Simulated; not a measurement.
# I(V) of Hf(0001) / 4.5 Å vacuum / Mg(0001)

Wanted: I(V), the biased transmission and the potential profile of Hf(0001) / 4.5 Å vacuum / Mg(0001).

Main program and level: unnamed code; plane-wave DFT, LDA, PAW files; density and current solved under bias between two reservoirs (Landauer), atoms on ideal sites; PAW set soft_1, in the first sound run; inputs show where later runs differ.

**1. Set-up**

The cell holds 20 atoms: 10 Hf and 10 Mg. Its edges and angles: a = 3.197 Å, b = 3.197 Å, c = 64.891 Å, α = 90.0°, β = 90.0°, γ = 120.0°. It derives from Hf and Mg. Regions: left lead, 10 atoms (10 Hf); right lead, 10 atoms (10 Mg). Vacuum lies along c.

**2. The bias sweep**

The density is solved on a 7×7 mesh with one point along the slab's normal, since vacuum closes the cell; the transmission takes a finer 20×20 mesh, because tunnelling weighs small parts of the zone. The current is taken at 300 K, and the energy step of 0.036 eV resolves that Fermi function; the density is filled with the wider smearing of 0.1 eV, which the coarser mesh needs. The outer part of each lead acts as a reservoir. Both signs of the bias are run because the two electrodes differ.

Contents of input.yaml:

```yaml
crystal:
  lattice:
    - [3.1967, 0.0, 0.0]
    - [-1.59835, 2.7684234083, 0.0]
    - [0.0, 0.0, 64.8913391321]
  atoms:
    - { symbol: Hf, position: [0.3333333333, 0.6666666667, 0.107872639] }
    - { symbol: Hf, position: [0.6666666667, 0.3333333333, 0.1468439414] }
    - { symbol: Hf, position: [0.3333333333, 0.6666666667, 0.1858152438] }
    - { symbol: Hf, position: [0.6666666667, 0.3333333333, 0.2247865462] }
    - { symbol: Hf, position: [0.3333333333, 0.6666666667, 0.2637578486] }
    - { symbol: Hf, position: [0.6666666667, 0.3333333333, 0.302729151] }
    - { symbol: Hf, position: [0.3333333333, 0.6666666667, 0.3417004534] }
    - { symbol: Hf, position: [0.6666666667, 0.3333333333, 0.3806717557] }
    - { symbol: Hf, position: [0.3333333333, 0.6666666667, 0.4196430581] }
    - { symbol: Hf, position: [0.6666666667, 0.3333333333, 0.4586143605] }
    - { symbol: Mg, position: [0.6666666667, 0.3333333333, 0.527961057] }
    - { symbol: Mg, position: [0.3333333333, 0.6666666667, 0.5684239797] }
    - { symbol: Mg, position: [0.6666666667, 0.3333333333, 0.6088869024] }
    - { symbol: Mg, position: [0.3333333333, 0.6666666667, 0.649349825] }
    - { symbol: Mg, position: [0.6666666667, 0.3333333333, 0.6898127477] }
    - { symbol: Mg, position: [0.3333333333, 0.6666666667, 0.7302756703] }
    - { symbol: Mg, position: [0.6666666667, 0.3333333333, 0.770738593] }
    - { symbol: Mg, position: [0.3333333333, 0.6666666667, 0.8112015157] }
    - { symbol: Mg, position: [0.6666666667, 0.3333333333, 0.8516644383] }
    - { symbol: Mg, position: [0.3333333333, 0.6666666667, 0.892127361] }
kpoints:
  mp_grid: { grid: [7, 7, 1] }
hamiltonian:
  xc: lda
  pseudopotentials: { kind: paw, paw: { folder: soft_1 }, xc_functional: pbe }
scf:
  occupations: { method: fermi_dirac, width: 0.1 }
  max_iter: 80
output:
  current_voltage:
    leads: [[4, 6], [14, 16]]
    bias: [0.3, -0.3, 0.6, -0.6]
    kmesh: [20, 20]
    de: 0.036
    electrode_ends: [9, 10]
  write_potential: true
  write_density: true
  volumetric_format: npy
  elf: true
```

Command:

```bash
> dft run input.yaml --threads 4 --pin off --max-ram 15360MiB --backend cpu --events-out ev --progress --plain --runs-dir out
```

Numbers of over 12 decimals in the logs are rounded to 6 here.

What it wrote:

```text
Engine: dft, aarch64-unknown-linux-gnu
Pseudopotentials: kind: paw
Pseudopotential: Hf, paw, valence charge 26, recommended cutoff 420 eV (normal), soft_1/Hf.paw
Pseudopotential: Mg, paw, valence charge 10, recommended cutoff 420 eV (normal), soft_1/Mg.paw
Functional definition: SPW92
  exchange = slater_x
  correlation = pw_c
Crystal: 20 atoms, lattice volume = 574.277 Å³
Basis set: ecut = 420 eV, 11329 PW (Γ)
Bands: 216, of which v1, the nominal top of the filled ones, is band 180 counted from 1 (179 counted from 0)
Symmetry: 6 space group operations
Space group: P3m1 (ITA 156), of the structure as read, at distance tolerance 8.3e-5 Å
k-points: 8 of 49 (time reversal used)
Non-local potential: Hf, projectors of the file, l = 0: 3, l = 1: 2, l = 2: 2, l = 3: 3
Non-local potential: Mg, projectors of the file, l = 0: 3, l = 1: 2, l = 2: 1
PAW form: soft (Blöchl's): semilocal exchange-correlation on the pseudo side does not see the compensation charge
PAW frozen core: Hf, regenerated for the run's functional, and the local potential with it (the file was generated under x = pbe(κ = 0.804, μ = 0.219515), c = pbe(β = 0.066725))
PAW frozen core: Mg, regenerated for the run's functional, and the local potential with it (the file was generated under x = pbe(κ = 0.804, μ = 0.219515), c = pbe(β = 0.066725))
PAW one-centre angular grid: Hf, 590 points (default); XC on 64 Gauss nodes
PAW one-centre angular grid: Mg, 110 points (default); XC on 64 Gauss nodes
Initial density: superposition of atomic densities (neutral atoms: chi_scale 0, normalization atom)
Initial wavefunctions: pseudopotential atomic-orbital guess
Functional: x = slater, c = lda
SCF iter   1: F=—  HF=-173799.592590 eV  |F-HF|=—  |Δ(HF+E_count)|=         —  Δρ=3.82e-2  dr2=4.74e3  ethr=3.10e-3  ⟨swp⟩=6.4  Hψ=6776  notcnv=0  defer=17
preconditioner: auto → LDOS  [metal: Δε(μ)=0.039 eV  Ē_g=11.094 eV  σ=0.100 eV  W_gap=0.10  n_scr=190 (ndim 8)  ℏωp=21.9 eV  f_vac=0.183  D(μ)=19.08/eV (n_scr^D=164)  β→1.0]
SCF iter   2: F=—  HF=-173789.430484 eV  |F-HF|=—  |Δ(HF+E_count)|=    1.02e1  Δρ=1.88e-2  dr2=1.21e2  ethr=3.10e-3  ⟨swp⟩=3.2  Hψ=3412  notcnv=0  defer=55
SCF iter   3: F=—  HF=-173788.947155 eV  |F-HF|=—  |Δ(HF+E_count)|=   4.83e-1  Δρ=1.59e-2  dr2=1.71e1  ethr=3.10e-3  ⟨swp⟩=3.4  Hψ=3661  notcnv=0  defer=37
SCF iter   4: F=—  HF=-173788.026052 eV  |F-HF|=—  |Δ(HF+E_count)|=   9.21e-1  Δρ=3.92e-3  dr2=5.62e0  ethr=3.10e-3  ⟨swp⟩=3.2  Hψ=3237  notcnv=0  defer=40
SCF iter   5: F=—  HF=-173787.955292 eV  |F-HF|=—  |Δ(HF+E_count)|=   7.08e-2  Δρ=9.60e-4  dr2=1.24e-1  ethr=1.56e-3  ⟨swp⟩=2.0  Hψ=1872  notcnv=0  defer=36
SCF iter   6: F=—  HF=-173787.954031 eV  |F-HF|=—  |Δ(HF+E_count)|=   1.26e-3  Δρ=2.85e-4  dr2=1.71e-2  ethr=3.45e-5  ⟨swp⟩=1.6  Hψ=1880  notcnv=0  defer=36
SCF iter   7: F=—  HF=-173787.953672 eV  |F-HF|=—  |Δ(HF+E_count)|=   3.59e-4  Δρ=1.03e-4  dr2=6.91e-4  ethr=4.74e-6  ⟨swp⟩=1.9  Hψ=2424  notcnv=0  defer=36
SCF iter   8: F=—  HF=-173787.953668 eV  |F-HF|=—  |Δ(HF+E_count)|=   3.84e-6  Δρ=3.31e-5  dr2=3.99e-5  ethr=1.92e-7  ⟨swp⟩=2.4  Hψ=2609  notcnv=0  defer=36
SCF iter   9: F=—  HF=-173787.953388 eV  |F-HF|=—  |Δ(HF+E_count)|=   2.80e-4  Δρ=1.24e-5  dr2=1.98e-6  ethr=1.11e-8  ⟨swp⟩=2.5  Hψ=2665  notcnv=0  defer=36
SCF iter  10: F=—  HF=-173787.953388 eV  |F-HF|=—  |Δ(HF+E_count)|=   3.56e-7  Δρ=4.46e-6  dr2=1.49e-6  ethr=5.51e-10  ⟨swp⟩=20.2  Hψ=4967  notcnv=0  defer=36
SCF iter  11: F=—  HF=-173787.953388 eV  |F-HF|=—  |Δ(HF+E_count)|=   1.25e-7  Δρ=1.67e-6  dr2=1.26e-7  ethr=4.14e-10  ⟨swp⟩=3.0  Hψ=2477  notcnv=0  defer=36
SCF iter  12: F=-173787.953388 eV  HF=-173787.953389 eV  |F-HF|=2.14e-8  |Δ(HF+E_count)|=   1.87e-8  Δρ=6.69e-7  dr2=2.77e-8  ethr=1.00e-12  ⟨swp⟩=33.0  Hψ=26710  notcnv=10
SCF 1 converged in 12 iterations: F = -173787.953388 eV  dr2 = 2.77e-8
  greatest PAW one-centre occupation: 1.000 electrons in one spin orbital (limit 2), on the Mg atom at site 18 (counted from 0), in its partial waves of l = 0
bias +0 V, iteration  1: dr2 1.55e-1 eV, mean Fermi level 8.3033 eV
bias +0 V, iteration  2: dr2 2.25e-3 eV, mean Fermi level 8.3082 eV
bias +0 V, iteration  3: dr2 3.01e-4 eV, mean Fermi level 8.3087 eV
bias +0 V, iteration  4: dr2 9.14e-6 eV, mean Fermi level 8.3091 eV
bias +0 V, iteration  5: dr2 2.10e-6 eV, mean Fermi level 8.3092 eV
bias +0 V, iteration  6: dr2 2.96e-7 eV, mean Fermi level 8.3093 eV
bias +0 V, iteration  7: dr2 3.96e-8 eV, mean Fermi level 8.3094 eV
bias +0.3 V, iteration  1: dr2 4.76e1 eV, mean Fermi level 8.2629 eV
bias +0.3 V, iteration  2: dr2 7.15e0 eV, mean Fermi level 8.3013 eV
bias +0.3 V, iteration  3: dr2 5.53e-1 eV, mean Fermi level 8.3171 eV
bias +0.3 V, iteration  4: dr2 6.35e-3 eV, mean Fermi level 8.3216 eV
bias +0.3 V, iteration  5: dr2 9.88e-5 eV, mean Fermi level 8.3219 eV
bias +0.3 V, iteration  6: dr2 7.71e-5 eV, mean Fermi level 8.3218 eV
bias +0.3 V, iteration  7: dr2 5.17e-6 eV, mean Fermi level 8.3219 eV
bias +0.3 V, iteration  8: dr2 2.99e-7 eV, mean Fermi level 8.3219 eV
bias +0.3 V, iteration  9: dr2 5.30e-8 eV, mean Fermi level 8.3219 eV
bias -0.3 V, iteration  1: dr2 4.21e-2 eV, mean Fermi level 8.2979 eV
bias -0.3 V, iteration  2: dr2 1.19e-2 eV, mean Fermi level 8.2972 eV
bias -0.3 V, iteration  3: dr2 1.10e-3 eV, mean Fermi level 8.2975 eV
bias -0.3 V, iteration  4: dr2 6.54e-5 eV, mean Fermi level 8.2977 eV
bias -0.3 V, iteration  5: dr2 5.42e-6 eV, mean Fermi level 8.2976 eV
bias -0.3 V, iteration  6: dr2 3.54e-6 eV, mean Fermi level 8.2977 eV
bias -0.3 V, iteration  7: dr2 3.21e-8 eV, mean Fermi level 8.2977 eV
bias +0.6 V, iteration  1: dr2 1.80e-1 eV, mean Fermi level 8.3312 eV
bias +0.6 V, iteration  2: dr2 2.40e-2 eV, mean Fermi level 8.3318 eV
bias +0.6 V, iteration  3: dr2 3.63e-3 eV, mean Fermi level 8.3320 eV
bias +0.6 V, iteration  4: dr2 1.80e-4 eV, mean Fermi level 8.3322 eV
bias +0.6 V, iteration  5: dr2 1.20e-5 eV, mean Fermi level 8.3323 eV
bias +0.6 V, iteration  6: dr2 4.84e-6 eV, mean Fermi level 8.3323 eV
bias +0.6 V, iteration  7: dr2 7.42e-7 eV, mean Fermi level 8.3323 eV
bias +0.6 V, iteration  8: dr2 9.90e-8 eV, mean Fermi level 8.3323 eV
bias -0.6 V, iteration  1: dr2 4.00e-1 eV, mean Fermi level 8.2894 eV
bias -0.6 V, iteration  2: dr2 1.63e-1 eV, mean Fermi level 8.2880 eV
bias -0.6 V, iteration  3: dr2 2.65e-2 eV, mean Fermi level 8.2900 eV
bias -0.6 V, iteration  4: dr2 1.26e-3 eV, mean Fermi level 8.2905 eV
bias -0.6 V, iteration  5: dr2 4.23e-4 eV, mean Fermi level 8.2903 eV
bias -0.6 V, iteration  6: dr2 8.01e-5 eV, mean Fermi level 8.2905 eV
bias -0.6 V, iteration  7: dr2 4.93e-6 eV, mean Fermi level 8.2905 eV
bias -0.6 V, iteration  8: dr2 3.75e-6 eV, mean Fermi level 8.2905 eV
bias -0.6 V, iteration  9: dr2 1.41e-7 eV, mean Fermi level 8.2905 eV
bias -0.6 V, iteration 10: dr2 7.45e-9 eV, mean Fermi level 8.2905 eV
transmission: 163 of 1628 steps passed
transmission: 326 of 1628 steps passed
[...]
transmission: 1628 of 1628 steps passed
WARN: The input density's exchange-correlation potential varies sharply where the density is thin. Do not read a vacuum level from v_tot or v_xc, or from such a field of the output density. On a cell that repeats whose density bears no net charge and no dipole along the vacuum's axis use v_es (v_loc + v_h of the components); under efield.dipole_correction with no amplitude use v_es + v_field, which holds any external [...]
SCF converged after 12 iterations
Free energy (F): -173787.953388 eV
Harris-Foulkes:  -173787.953389 eV  (|F-HF|=2.14e-8)
Internal energy: -173787.443336 eV  (E = F + TS)
E sigma→0 (E₀):  -173787.698362 eV
Entropy (-TS):   -0.510053 eV (-25.503 meV/atom)
Fermi energy:    8.308500 eV
--- Per-component energies (eV) ---
  E_band       = -5967.653533
  E_kinetic    = 4782.424230
  E_local      = -1482874.156333  (includes V_loc(G=0)·N_el)
  E_nonlocal   = 2675.510965
  E_hartree    = 736712.278104
  E_xc         = -2895.174470
  E_vxc        = -2875.597342  (∫ρ·V_xc dr)
  E_paw        = -77334.916545  (= ΣΔE_a)
  E_vpaw       = -1100.148132  (= ΣTr[D̂ρ^β])
  E_aug_tail   = -0.000271  (compensation charges beyond the density's cutoff)
  E_ewald      = 645120.515313
  E_core_change = 26.075674  (= ΣΔE_core)
  E_smearing   = -0.510053  (= −TS)
  E_closure    = -0.000000  (closes the sum)
  Σ components = -173787.953388   (vs F -173787.953388, Δ=0.00e0)
--- Band table (eV; the first three rows and the last of 8) ---
  k-point 0: bands = [... 176 lower, 8.6401, 8.7730, 8.9169, 9.0047, 9.2065, 9.2217, 9.2217, 9.2301, ... 32 higher]
  k-point 1: bands = [... 176 lower, 8.2801, 8.3387, 8.4689, 8.5270, 8.5710, 8.6981, 8.7635, 8.8480, ... 32 higher]
  k-point 2: bands = [... 176 lower, 7.7195, 7.7933, 7.8081, 8.1250, 8.2086, 8.4615, 8.6559, 8.7185, ... 32 higher]
  k-point 7: bands = [... 176 lower, 8.0508, 8.1619, 8.2060, 8.2805, 8.3952, 8.4094, 8.5274, 8.5451, ... 32 higher]
--- Current–voltage curve ---
  leads      : [4, 6] from 7.00 to 29.76 and [14, 16] from 34.26 to 57.89 Å, reservoirs outside 21.48 and 42.85
  electrodes : end at 29.76 and 34.26 Å
  density    : 260 bands, filled at a thermal energy of 1.000e-1 eV; current at 300 K
  bias (V)   current (A)   every other point   every other energy   edges, levels   drop (V)   electrons moved   misfit (meV)   iterations
        +0      0.0000e0            0.0000e0             0.0000e0        0.0000e0     +0.000            0.00e0           58.0   7
      +0.3     3.1130e-6           3.7803e-6            3.1024e-6       1.5181e-9     +0.221           7.18e-4           44.8   9
      -0.3    -2.4807e-6          -3.1605e-6           -2.4857e-6       2.3401e-9     -0.226          -1.30e-3          117.7   7
      +0.6     7.0213e-6           6.7969e-6            7.0272e-6       9.2574e-8     +0.437           1.40e-3           61.0   8
      -0.6    -5.6870e-6          -6.5566e-6           -5.6942e-6       6.6691e-8     -0.452          -4.79e-3          157.4   10
  At 0 V the conductance is 1.0209e-5 S, 1.1535e14 S/m².
```

Wall time 21 min (4 threads of Arm Neoverse V1, shared host); peak memory 3.6 GiB; 66 min of CPU time.

Reading the cycles: dr2 is the Hartree energy of the density residual (eV), the measure of convergence; HF is the Harris–Foulkes estimate of the energy, which meets the free energy F at convergence.

Numbers from this step:

```yaml
free_energy: -173787.9534 eV
energy_at_zero_smearing: -173787.6984 eV
fermi_energy: 8.308 eV
conductance_at_0_v: 1.15e14 S/m²
conductance_at_0_v_per_cell: 0.1318 G₀
current_at_0p3_v: 3.11e-6 A
voltage_drop_at_0p3_v: 0.2212 V
current_at_minus_0p3_v: -2.48e-6 A
voltage_drop_at_minus_0p3_v: -0.2264 V
current_at_0p6_v: 7.02e-6 A
voltage_drop_at_0p6_v: 0.4374 V
current_at_minus_0p6_v: -5.69e-6 A
voltage_drop_at_minus_0p6_v: -0.4524 V
cell_area: 8.850 Å²
i_v_at_the_lowest_positive_bias_per_cell: 0.1339 G₀
```

Cell area 8.850 Å². The current through one cell, I by bias:

```
bias (V)  current through one cell, I (μA)
  -0.600                             -5.69
  -0.300                             -2.48
   0.000                                 0
   0.300                              3.11
   0.600                              7.02
```

Curves for up to five of the biases; the window between the two Fermi levels is ±V/2. Table of transmission per spin, zone mean by energy, zero at the mean Fermi level; read off at these points:

```
energy (eV)     0 V  0.3 V  -0.3 V  0.6 V  -0.6 V
     -0.576       -      -       -  0.242  0.0640
     -0.540       -      -       -  0.200  0.0549
     -0.468       -      -       -  0.265  0.0539
     -0.432       -  0.134  0.0935  0.243  0.0704
     -0.396       -  0.148   0.101  0.210  0.0895
     -0.360       -  0.138   0.106  0.210  0.0917
     -0.288   0.129  0.144   0.102  0.175   0.117
     -0.252   0.126  0.151   0.108  0.170   0.121
     -0.216   0.118  0.146   0.122  0.158   0.123
     -0.144   0.128  0.144   0.116  0.180   0.107
     -0.108   0.130  0.136   0.117  0.170   0.102
     -0.072   0.133  0.129   0.118  0.162  0.0877
     -0.036   0.124  0.128   0.105  0.158  0.0836
      0.000   0.137  0.139   0.104  0.140  0.0938
      0.036   0.135  0.145  0.0891  0.119  0.0945
      0.072   0.120  0.135  0.0970  0.139   0.101
      0.108   0.110  0.130   0.102  0.137   0.117
      0.144   0.102  0.134   0.103  0.145   0.134
      0.216  0.0928  0.108   0.138  0.161   0.154
      0.252   0.138  0.130   0.150  0.168   0.162
      0.288   0.157  0.149   0.170  0.135   0.189
      0.360       -  0.185   0.201  0.126   0.208
      0.396       -  0.212   0.251  0.145   0.219
      0.432       -  0.199   0.254  0.144   0.219
      0.468       -      -       -  0.169   0.213
      0.540       -      -       -  0.194   0.216
      0.576       -      -       -  0.228   0.229
```

The open channels of the leads at 0 V, zone mean by energy, zero at the Fermi level:

```
energy (eV)  channels left  channels right
     -0.288          0.465           0.873
     -0.252           0.51           0.873
     -0.216          0.555           0.812
     -0.180          0.465           0.873
     -0.144            0.6           0.963
     -0.108          0.615           0.948
     -0.072           0.66           0.917
     -0.036          0.615           0.978
      0.000          0.675           0.963
      0.036           0.74           0.978
      0.072           0.71           0.993
      0.108          0.725           0.993
      0.144          0.785           0.993
      0.180          0.905            1.01
      0.216          0.905           0.917
      0.252           1.02            1.10
      0.288           1.05            1.07
```

The Hartree potential energy less that at 0 V, planar mean by z:

```
z (Å)  0.3 V (eV)  -0.3 V (eV)  0.6 V (eV)  -0.6 V (eV)
    0      0.0228      -0.0256      0.0418       -0.046
    5       0.162       -0.163       0.321       -0.320
   10       0.162       -0.162       0.322       -0.319
   15       0.155       -0.155       0.309       -0.305
   20       0.133       -0.128       0.264       -0.248
   25       0.100      -0.0988       0.202       -0.196
   30     0.00527      -0.0303     0.00810      -0.0889
   35      -0.108        0.109      -0.207        0.216
   40      -0.103        0.112      -0.193        0.225
   45      -0.109        0.116      -0.223        0.237
   50      -0.126        0.125      -0.257        0.254
   55      -0.135        0.134      -0.273        0.272
   60      -0.121        0.117      -0.246        0.240
```

Electrostatic potential energy in the ca plane at fractional y = 0.333, with atoms of Hf and Mg within 0.2 Å of it. With pseudopotentials it is smooth inside the atoms' cores, unlike the true potential.

Ten even steps from '0' (-47 eV) to '9' (12 eV), each cell a mean:
```
65457899888998654578999999875689999999999866
43435899999997434358999998710058999999998400
34544899999996345347999998600048999999997200
43335899999997433358999999720168999999998500
75567998888998755679999999876789999999999876
98889998767899988899999999999999998888999999
99999997667899999999999999999999998888999999
88889998777899888899999999998999998888999988
```
Columns run along c (16.0 Å, from fractional 0.37 to 0.62 of the cell; values clipped at the 3rd and 97th percentile), rows up along a (3.2 Å). Atoms in or near the plane, at fractional coordinates: Hf at (0.38, 0.67), Hf at (0.46, 0.67), Mg at (0.53, 0.67), Mg at (0.61, 0.67).

Valence density in the ca plane at fractional y = 0.333, with atoms of Hf and Mg within 0.2 Å of it. It is the smooth field of the valence electrons, not physical close to the nuclei.

Values in e/Å³, 5 rows by 16 columns, each cell a mean:
```
 4  2  0  0  0  4  2  0  0  0  2  0  0  0  0  2
23  9  0  0  0 20 12  0  0  1 14  0  0  0  0 13
 5  2  0  0  0  4  3  0  0  0  2  0  0  0  0  2
 0  0  0  1  0  0  0  0  0  0  0  0  0  0  0  0
 0  0  0  1  0  0  0  0  0  0  0  0  0  0  0  0
```
Columns run along c (16.0 Å, from fractional 0.37 to 0.62 of the cell), rows up along a (3.2 Å). Atoms in or near the plane, at fractional coordinates: Hf at (0.38, 0.67), Hf at (0.46, 0.67), Mg at (0.53, 0.67), Mg at (0.61, 0.67).

ELF in the ca plane at fractional y = 0.333, with atoms of Hf and Mg within 0.2 Å of it. It is the smooth field of the valence electrons, not physical close to the nuclei.

Ten even steps from '0' (0.07) to '9' (0.86), each cell a mean:
```
25641132112331256410111122000003555445552000
69984146556632699840001120032301566776640133
89996247778732799961001120030210467777640211
69984145445632699840001121023201566666640133
14531132111331245310111123100013554334553000
21112321221123211122321124544455531001455433
42234411332124432234421124677765420000355566
11112321121123111112221124533345531002455322
```
Columns run along c (16.0 Å, from fractional 0.37 to 0.62 of the cell), rows up along a (3.2 Å). Atoms in or near the plane, at fractional coordinates: Hf at (0.38, 0.67), Hf at (0.46, 0.67), Mg at (0.53, 0.67), Mg at (0.61, 0.67).

The biased cycles converged, and the potential of a lead differs from one period to the next by at most 157 meV, more than the few hundredths of an eV wanted.

By hand: at 0.6 V the transmission averages 0.154 per spin between −V/2 and V/2, so I ≈ G0 T V = 7.748×10⁻⁵ S × 0.154 × 0.6 V = 7.2e-6 A, against 7.0e-6 A from the program's sum.

**3. Differences of the sweep**

This step: plane-wave DFT, LDA, PAW files; density and current solved under bias between two reservoirs (Landauer), differences of the sweep; PAW set soft_1.

dI/dV by differences against bias:

```
bias (V)  dI/dV by differences (G0 a cell)
  -0.450                             0.138
  -0.150                             0.107
   0.150                             0.134
   0.450                             0.168
```

Rectification, by row:

```
|V| (V)  I(+V) / |I(-V)|
    0.3            1.255
    0.6            1.235
```

(Continued in part 2 of 2.)

[Logs are printed without paths, hosts, clocks, repeated set-up lines and the standing remarks that a program may print on its own settings, such as how far it seeks lower states.]

[Hosts, paths, dates, database ids (printed as entryN), source tags and the programs' standing remarks are cut or masked in the printed files.]
